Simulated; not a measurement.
# Bi on Au(110), hollow start, 2x2 cell: work function, bands and core levels, part 4 of 4

Aim: how the adsorbate changes the work function, the valence spectrum and the core levels in Bi on Au(110), hollow start, 2x2 cell. Spin–orbit coupling is left out of the bands throughout.

DFT, PBE, plane-wave PAW, scalar-relativistic; PAW set soft_1.

So far, work function, upper face (eV): step 2 (the clean face) 4.98; step 3 (relaxation) 4.35; step 4 (layer-resolved bands, DOS and potential) 4.36; step 5 (before relaxation) 4.23.

## (6) Z+1 stand-in on atom 3

System of this step: HgBiAu19. The cell holds 21 atoms: 1 Bi, 19 Au and 1 Hg. Its edges and angles: a = 8.320 Å, b = 5.883 Å, c = 22.733 Å, α = 90.0°, β = 90.0°, γ = 90.0°. It derives from Au. Regions: ad, 1 atom (1 Bi); L1, 4 atoms (3 Au and 1 Hg); L2, 4 atoms (4 Au); L3, 4 atoms (4 Au); rest, 8 atoms (8 Au). Vacuum lies along c.

An atom with a screened core hole acts much like the next element, so total energies with that element on different sites give core-level shifts.

Input file input.yaml:

```yaml
crystal:
  lattice:
    - [8.32, 0.0, 0.0]
    - [0.0, 5.8831284195, 0.0]
    - [0.0, 0.0, 22.7331284195]
  atoms:
    - { symbol: Bi, position: [0.2500395571, 0.25, 0.6496557634] }
    - { symbol: Au, position: [0.0027782412, -0.0044686971, 0.5885107335] }
    - { symbol: Hg, position: [0.4972244846, -0.0045001768, 0.5885090726] }
    - { symbol: Au, position: [0.0027782412, 0.5044686971, 0.5885107335] }
    - { symbol: Au, position: [0.4972244846, 0.5045001768, 0.5885090726] }
    - { symbol: Au, position: [0.2500073888, 0.25, 0.5201702864] }
    - { symbol: Au, position: [0.7499893691, 0.25, 0.5277320201] }
    - { symbol: Au, position: [0.2499886148, 0.75, 0.5251436372] }
    - { symbol: Au, position: [0.7500045172, 0.75, 0.5322892708] }
    - { symbol: Au, position: [0.0, 0.0, 0.459310484] }
    - { symbol: Au, position: [0.5, 0.0, 0.459310484] }
    - { symbol: Au, position: [0.0, 0.5, 0.459310484] }
    - { symbol: Au, position: [0.5, 0.5, 0.459310484] }
    - { symbol: Au, position: [0.25, 0.25, 0.39461274] }
    - { symbol: Au, position: [0.75, 0.25, 0.39461274] }
    - { symbol: Au, position: [0.25, 0.75, 0.39461274] }
    - { symbol: Au, position: [0.75, 0.75, 0.39461274] }
    - { symbol: Au, position: [0.0, 0.0, 0.329914997] }
    - { symbol: Au, position: [0.5, 0.0, 0.329914997] }
    - { symbol: Au, position: [0.0, 0.5, 0.329914997] }
    - { symbol: Au, position: [0.5, 0.5, 0.329914997] }
kpoints:
  mp_grid: { grid: [6, 6, 1] }
scf:
  occupations: { method: fermi_dirac, width: 0.05 }
  n_extra_bands: 18
hamiltonian:
  xc: pbe
  pseudopotentials: { kind: paw, paw: { folder: soft_1 } }
output:
  forces: true
  write_potential: true
  volumetric_format: []
efield:
  axis: 3
  dipole_correction: true
```

The run is started by

```
$ dft run input.yaml --threads 8 --pin off --max-ram 40960MiB --backend cuda --events-out ev --progress --plain --runs-dir out
```

Numbers of over 12 decimals in the logs are rounded to 6 here.

Log:

```text
[...]
Crystal: 21 atoms, lattice volume = 1112.733 Å³
Basis set: ecut = 420 eV, 21687 PW (Γ), exchange–correlation on 120×80×320 points (8 copies of the dense FFT grid, shifted against one another)
Bands: 216, of which v1, the nominal top of the filled ones, is band 198 counted from 1 (197 counted from 0)
Symmetry: 1 space group operations
[...]
k-points: 20 of 36 (time reversal used)
[...]
SCF iter   1: F=—  HF=-276087.399059 eV  |F-HF|=—  |Δ(HF+E_count)|=         —  Δρ=3.47e-2  dr2=1.71e1  ethr=3.10e-3  p=-0.000 e·Å  D=-8.88e-7 V/Å  ΔV_dip=0.00 eV  dr2_dipole=1.38e-1  V_vac-E_F(+/−)=4.28/4.28 eV  ⟨swp⟩=6.5  Hψ=17496  notcnv=0  defer=19
[...]
SCF iter   5: F=—  HF=-276083.000435 eV  |F-HF|=—  |Δ(HF+E_count)|=   9.50e-4  Δρ=4.38e-4  dr2=2.19e-3  ethr=9.88e-6  p=0.186 e·Å  D=3.02e-2 V/Å  ΔV_dip=-0.69 eV  dr2_dipole=2.05e-5  V_vac-E_F(+/−)=4.29/4.98 eV  ⟨swp⟩=2.1  Hψ=6957  notcnv=0  defer=134
[...]
SCF 1 converged in 10 iterations: F = -276083.000739 eV  dr2 = 5.34e-8
[...]
SCF converged after 10 iterations
[...]
```

Elapsed: 5.4 s, on 1 × NVIDIA GB200 with 8 threads of Arm Neoverse V2, shared host; peak memory 1.9 GiB.

Numbers from this step:

```
free energy             : -276083.0007 eV
energy at zero smearing : -276082.9713 eV
smearing term TS        : 0.05893 eV
Fermi energy            : 3.483 eV
symmetry operations     : 1
```

## (7) Z+1 stand-in on atom 4

System of this step: HgBiAu19. The cell holds 21 atoms: 1 Bi, 19 Au and 1 Hg. Its edges and angles: a = 8.320 Å, b = 5.883 Å, c = 22.733 Å, α = 90.0°, β = 90.0°, γ = 90.0°. It derives from Au. Regions: ad, 1 atom (1 Bi); L1, 4 atoms (3 Au and 1 Hg); L2, 4 atoms (4 Au); L3, 4 atoms (4 Au); rest, 8 atoms (8 Au). Vacuum lies along c.

The same swap on atom 4.

input.yaml, as its differences from that of step 6:

```diff
@@ -8,4 +8,4 @@
     - { symbol: Au, position: [0.0027782412, -0.0044686971, 0.5885107335] }
-    - { symbol: Hg, position: [0.4972244846, -0.0045001768, 0.5885090726] }
-    - { symbol: Au, position: [0.0027782412, 0.5044686971, 0.5885107335] }
+    - { symbol: Au, position: [0.4972244846, -0.0045001768, 0.5885090726] }
+    - { symbol: Hg, position: [0.0027782412, 0.5044686971, 0.5885107335] }
     - { symbol: Au, position: [0.4972244846, 0.5045001768, 0.5885090726] }
```

Log:

```text
[...]
Crystal: 21 atoms, lattice volume = 1112.733 Å³
Basis set: ecut = 420 eV, 21687 PW (Γ), exchange–correlation on 120×80×320 points (8 copies of the dense FFT grid, shifted against one another)
Bands: 216, of which v1, the nominal top of the filled ones, is band 198 counted from 1 (197 counted from 0)
Symmetry: 1 space group operations
[...]
k-points: 20 of 36 (time reversal used)
[...]
SCF iter   1: F=—  HF=-276087.399267 eV  |F-HF|=—  |Δ(HF+E_count)|=         —  Δρ=3.47e-2  dr2=1.71e1  ethr=3.10e-3  p=-0.000 e·Å  D=-8.88e-7 V/Å  ΔV_dip=0.00 eV  dr2_dipole=1.38e-1  V_vac-E_F(+/−)=4.28/4.28 eV  ⟨swp⟩=6.5  Hψ=17470  notcnv=0  defer=19
[...]
SCF iter   5: F=—  HF=-276083.000601 eV  |F-HF|=—  |Δ(HF+E_count)|=   9.97e-4  Δρ=4.36e-4  dr2=2.15e-3  ethr=9.84e-6  p=0.186 e·Å  D=3.02e-2 V/Å  ΔV_dip=-0.69 eV  dr2_dipole=2.03e-5  V_vac-E_F(+/−)=4.29/4.98 eV  ⟨swp⟩=2.2  Hψ=7305  notcnv=0  defer=134
[...]
SCF 1 converged in 10 iterations: F = -276083.000920 eV  dr2 = 5.38e-8
[...]
SCF converged after 10 iterations
[...]
```

It took 5.7 s on 1 × NVIDIA GB200 with 8 threads; peak memory 1.9 GiB.

This step gave:

* free energy: -276083.0009 eV
* energy at zero smearing: -276082.9715 eV

## (8) Z+1 stand-in on atom 10

System of this step: HgBiAu19. The cell holds 21 atoms: 1 Bi, 19 Au and 1 Hg. Its edges and angles: a = 8.320 Å, b = 5.883 Å, c = 22.733 Å, α = 90.0°, β = 90.0°, γ = 90.0°. It derives from Au. Regions: ad, 1 atom (1 Bi); L1, 4 atoms (4 Au); L2, 4 atoms (4 Au); L3, 4 atoms (1 Hg and 3 Au); rest, 8 atoms (8 Au). Vacuum lies along c.

The same swap on atom 10.

input.yaml, as its differences from that of step 7:

```diff
@@ -9,3 +9,3 @@
     - { symbol: Au, position: [0.4972244846, -0.0045001768, 0.5885090726] }
-    - { symbol: Hg, position: [0.0027782412, 0.5044686971, 0.5885107335] }
+    - { symbol: Au, position: [0.0027782412, 0.5044686971, 0.5885107335] }
     - { symbol: Au, position: [0.4972244846, 0.5045001768, 0.5885090726] }
@@ -15,3 +15,3 @@
     - { symbol: Au, position: [0.7500045172, 0.75, 0.5322892708] }
-    - { symbol: Au, position: [0.0, 0.0, 0.459310484] }
+    - { symbol: Hg, position: [0.0, 0.0, 0.459310484] }
     - { symbol: Au, position: [0.5, 0.0, 0.459310484] }
```

Log:

```text
[...]
Crystal: 21 atoms, lattice volume = 1112.733 Å³
Basis set: ecut = 420 eV, 21687 PW (Γ), exchange–correlation on 120×80×320 points (8 copies of the dense FFT grid, shifted against one another)
Bands: 216, of which v1, the nominal top of the filled ones, is band 198 counted from 1 (197 counted from 0)
Symmetry: 1 space group operations
[...]
k-points: 20 of 36 (time reversal used)
[...]
SCF iter   1: F=—  HF=-276087.265458 eV  |F-HF|=—  |Δ(HF+E_count)|=         —  Δρ=3.48e-2  dr2=1.74e1  ethr=3.10e-3  p=-0.000 e·Å  D=-8.51e-7 V/Å  ΔV_dip=0.00 eV  dr2_dipole=4.25e-3  V_vac-E_F(+/−)=4.29/4.29 eV  ⟨swp⟩=6.5  Hψ=17492  notcnv=0  defer=18
[...]
SCF iter   5: F=—  HF=-276082.859512 eV  |F-HF|=—  |Δ(HF+E_count)|=   1.29e-3  Δρ=4.19e-4  dr2=1.85e-3  ethr=9.20e-6  p=0.161 e·Å  D=2.62e-2 V/Å  ΔV_dip=-0.60 eV  dr2_dipole=7.33e-8  V_vac-E_F(+/−)=4.37/4.97 eV  ⟨swp⟩=2.4  Hψ=7642  notcnv=0  defer=137
[...]
SCF 1 converged in 10 iterations: F = -276082.859123 eV  dr2 = 6.81e-8
[...]
SCF converged after 10 iterations
[...]
```

The job ended after 5.1 s (1 × NVIDIA GB200 with 8 threads; peak memory 1.9 GiB).

This step gave:

| Quantity | Value |
| --- | --- |
| free energy | -276082.8591 eV |
| energy at zero smearing | -276082.8292 eV |
| smearing term TS | 0.05993 eV |
| Fermi energy | 3.452 eV |

## (9) Shifts from the Z+1 runs

An atom with a screened core hole acts like the next element, so the difference of two such total energies is the shift between the two sites; positive is more bound. Shifts count from the last listed atom of each element.

| atom | region | replaced by | shell meant | free energy (eV) | shift (eV) |
| --- | --- | --- | --- | --- | --- |
| Au3 | layer 1 | Hg | 4f | -276083.001 | -0.14 |
| Au4 | layer 1 | Hg | 4f | -276083.001 | -0.14 |
| Au10 | layer 3 | Hg | 4f | -276082.859 | +0.00 |

The stand-in's nearest image is 5.9 Å away. The method gives no absolute levels and the same shift for every shell of an atom. Sites with equal energies can be equivalent by symmetry.

## (10) Maps in the surface zone

System of this step: BiAu20. The cell holds 21 atoms: 1 Bi and 20 Au. Cell: a = 8.320 Å, b = 5.883 Å, c = 22.733 Å, α = 90.0°, β = 90.0°, γ = 90.0°. It derives from Au. How the cell was made: adsorbate; added: Bi; site: hollow; coverage 0.25 monolayer; cell: 2x2; on one face. Regions: ad, 1 atom (1 Bi); L1, 4 atoms (4 Au); L2, 4 atoms (4 Au); L3, 4 atoms (4 Au); rest, 8 atoms (8 Au). Vacuum lies along c.

Analysers record intensity over the zone at fixed energy, so the same weights are taken on a square grid of wave vectors.

input.yaml, as its differences from that of step 8:

```diff
@@ -15,3 +15,3 @@
     - { symbol: Au, position: [0.7500045172, 0.75, 0.5322892708] }
-    - { symbol: Hg, position: [0.0, 0.0, 0.459310484] }
+    - { symbol: Au, position: [0.0, 0.0, 0.459310484] }
     - { symbol: Au, position: [0.5, 0.0, 0.459310484] }
@@ -31,3 +31,3 @@
   occupations: { method: fermi_dirac, width: 0.05 }
-  n_extra_bands: 18
+  n_extra_bands: 27
 hamiltonian:
@@ -39,2 +39,19 @@
   volumetric_format: []
+  eigenstates:
+    kpoints:
+      - [0.2468, -0.2396996, 0.0]
+      - [0.46595, -0.2396996, 0.0]
+      - [-0.3149, -0.2396996, 0.0]
+      - [-0.09575, -0.2396996, 0.0]
+      - [0.1234, -0.2396996, 0.0]
+      - [0.34255, -0.2396996, 0.0]
+      # [... 73 more points ...]
+      - [-0.21915, 0.0, 0.0]
+      - [0.0, 0.0, 0.0]
+    e_range: [-3.0, 1.5]
+    unfold:
+      supercell_matrix: [[2, 0, 0], [0, 2, 0], [0, 0, 1]]
+      layers:
+        axis: 3
+        edges: [0.15396, 0.443135, 0.443235, 0.560738, 0.560838, 0.825609]
 efield:
```

Log:

```text
[...]
Crystal: 21 atoms, lattice volume = 1112.733 Å³
Basis set: ecut = 420 eV, 21687 PW (Γ), exchange–correlation on 120×80×320 points (8 copies of the dense FFT grid, shifted against one another)
Bands: 225, of which v1, the nominal top of the filled ones, is band 198 counted from 1 (197 counted from 0)
Symmetry: 2 space group operations
[...]
k-points: 16 of 36 (time reversal used)
[...]
SCF iter   1: F=—  HF=-275423.182664 eV  |F-HF|=—  |Δ(HF+E_count)|=         —  Δρ=3.56e-2  dr2=1.77e1  ethr=3.10e-3  p=-0.000 e·Å  D=-1.04e-6 V/Å  ΔV_dip=0.00 eV  dr2_dipole=8.06e-3  V_vac-E_F(+/−)=4.33/4.33 eV  ⟨swp⟩=6.4  Hψ=14187  notcnv=0  defer=67
[...]
SCF iter   6: F=—  HF=-275418.600099 eV  |F-HF|=—  |Δ(HF+E_count)|=   6.21e-3  Δρ=1.13e-4  dr2=2.61e-4  ethr=5.06e-7  p=0.165 e·Å  D=2.68e-2 V/Å  ΔV_dip=-0.61 eV  dr2_dipole=7.56e-6  V_vac-E_F(+/−)=4.36/4.97 eV  ⟨swp⟩=2.6  Hψ=5825  notcnv=0  defer=257
[...]
SCF iter   8: F=—  HF=-275418.595233 eV  |F-HF|=—  |Δ(HF+E_count)|=   7.48e-3  Δρ=1.42e-5  dr2=3.26e-6  ethr=3.89e-9  p=0.167 e·Å  D=2.71e-2 V/Å  ΔV_dip=-0.62 eV  dr2_dipole=3.42e-7  V_vac-E_F(+/−)=4.36/4.97 eV  ⟨swp⟩=2.9  Hψ=6552  notcnv=0  defer=257
[...]
SCF 1 converged in 10 iterations: F = -275418.595235 eV  dr2 = 2.43e-8
[...]
SCF converged after 10 iterations
[...]
```

It took 15 s on 1 × NVIDIA GB200 with 8 threads; peak memory 8.2 GiB; 85 s of CPU time.

Numbers from this step:

- free energy: -275418.5952 eV
- energy at zero smearing: -275418.5575 eV
- smearing term TS: 0.07554 eV
- Fermi energy: 3.416 eV
- symmetry operations: 2
- work function, upper face: 4.357 eV
- work function, lower face: 4.975 eV

A(k, E = +0.00 eV), top over kx and ky. Zero: Fermi level; centre [0, 0, 0]; axes [1, 0, 0], [0, 1, 0].

Ten even steps from '_' (0.054 eV⁻¹) to '@' (0.764 eV⁻¹):
```
..::::::..::....--....::..::::::..
++@@--::::==@@==--==@@==::::--@@++
@@%%==::::==%%##--##%%==::::==%%@@
..::::....--....**....--....::::..
--++........==--__--==........++--
__::--##==::::__..__::::==##--::__
::::##::--##::::__::::##--::##::::
..++----::::--..__..--::::----++..
::--::::::::--::__::--::::::::--::
..++----::::--..__..--::::----++..
::::##::--##::::__::::##--::##::::
__::--##==::::__..__::::==##--::__
--++........==--__--==........++--
..::::....--....**....--....::::..
@@%%==::::==%%##--##%%==::::==%%@@
++@@--::::==@@==--==@@==::::--@@++
..::::::..::....--....::..::::::..
```
Columns: kx (Å⁻¹) from -1.32 to 1.32; rows upwards: ky (Å⁻¹) from -1.32 to 1.32.

A(k, E = -0.50 eV), top over kx and ky. Zero: Fermi level; centre [0, 0, 0]; axes [1, 0, 0], [0, 1, 0].

Values in eV⁻¹, 12 rows by 16 columns, each cell a mean:
```
0.300 0.189 0.412 0.445 0.495 0.376 0.223 0.344 0.344 0.223 0.376 0.495 0.445 0.412 0.189 0.300
0.410 0.380 0.360 0.543 0.485 0.327 0.400 0.667 0.667 0.400 0.327 0.485 0.543 0.360 0.380 0.410
0.272 0.191 0.315 0.448 0.453 0.293 0.224 0.270 0.270 0.224 0.293 0.453 0.448 0.315 0.191 0.272
0.314 0.164 0.221 0.399 0.360 0.153 0.190 0.225 0.225 0.190 0.153 0.360 0.399 0.221 0.164 0.314
0.263 0.151 0.332 0.509 0.355 0.182 0.183 0.226 0.226 0.183 0.182 0.355 0.509 0.332 0.151 0.263
0.141 0.430 0.393 0.381 0.377 0.360 0.265 0.151 0.151 0.265 0.360 0.377 0.381 0.393 0.430 0.141
0.141 0.430 0.393 0.381 0.377 0.360 0.265 0.151 0.151 0.265 0.360 0.377 0.381 0.393 0.430 0.141
0.263 0.151 0.332 0.509 0.355 0.182 0.183 0.226 0.226 0.183 0.182 0.355 0.509 0.332 0.151 0.263
0.314 0.164 0.221 0.399 0.360 0.153 0.190 0.225 0.225 0.190 0.153 0.360 0.399 0.221 0.164 0.314
0.272 0.191 0.315 0.448 0.453 0.293 0.224 0.270 0.270 0.224 0.293 0.453 0.448 0.315 0.191 0.272
0.410 0.380 0.360 0.543 0.485 0.327 0.400 0.667 0.667 0.400 0.327 0.485 0.543 0.360 0.380 0.410
0.300 0.189 0.412 0.445 0.495 0.376 0.223 0.344 0.344 0.223 0.376 0.495 0.445 0.412 0.189 0.300
```
Columns: kx (Å⁻¹) from -1.32 to 1.32; rows upwards: ky (Å⁻¹) from -1.32 to 1.32.

Levels are drawn here with a half width of 0.1 eV, so heights of A(k,E) don't compare between steps with other widths.

In the map at +0.00 eV the intensity peaks 1.64 Å⁻¹ from the map's centre (the map runs past the first zone), and 64 % of the points pass 30 % of that peak; the grid step of 0.17 Å⁻¹ is coarse against sharp contours.

## (11) Summary of results

| Item | Value |
| --- | --- |
| work function | 4.36 eV (other face 4.98 eV) |
| change from the clean face | -0.62 eV |
| Au 5d centre of the filled part above −10 eV, from the plotted curve, layer 3 | -3.79 eV |
| Au 5d centre of the filled part above −10 eV, from the plotted curve, layer 1 | -3.54 eV |
| Au core shifts among the listed atoms, from the last listed one | -0.14 to +0.00 eV |

**Reading.** The Fermi level of Bi on Au(110), hollow start, 2x2 cell lies 4.36 eV (other face 4.98 eV) below the vacuum, a change of -0.62 eV from the clean face. The sign fits the charge transfer: Bi is less electronegative than the metal and gives charge to it, a dipole that lowers the barrier. Only the strongest levels a point were stored, too few to count surface states. After relaxation Bi1 stands 1.39 Å above the top layer, bonded to 5 Au atoms at 2.90 to 2.94 Å. The bare lower face differs from the lower face of the clean 1×1 slab by 0.02 eV, a measure of the error from mesh and slab. Core shifts by the Z+1 route: Au -0.14 to +0.00 eV. At 21.2 eV the valence spectrum has its highest listed peaks within 10.8 eV at 2.5 eV (Au 5d) and 3.8 eV (Au 5d). At 1486.7 eV the valence spectrum has its highest listed peaks within 13 eV at 2.5 eV (Au 5d) and 3.9 eV (Au 5d). The shell named is the one with most of the intensity, cross sections included, not always the one with most states there. With the starting positions, the work function moves from 4.36 to 4.23 eV. Semilocal functionals put filled localised shells such as Bi 5d too near the top of the filled states. Spin–orbit coupling is left out, which matters for the heavy atoms here. The slab's own atoms span 5.9 Å, so bulk bands appear as a few quantum-well levels, and states of the two faces can mix.

[Logs are printed without paths, hosts, clocks, repeated set-up lines and the standing remarks that a program may print on its own settings, such as how far it seeks lower states.]

[Hosts, paths, dates, database ids (printed as entryN), source tags and the programs' standing remarks are cut or masked in the printed files.]

[Maps of the electrostatic potential energy from the program leave out the sawtooth potential of an applied field or a dipole correction, so their vacuum need not be flat; work functions include it.]
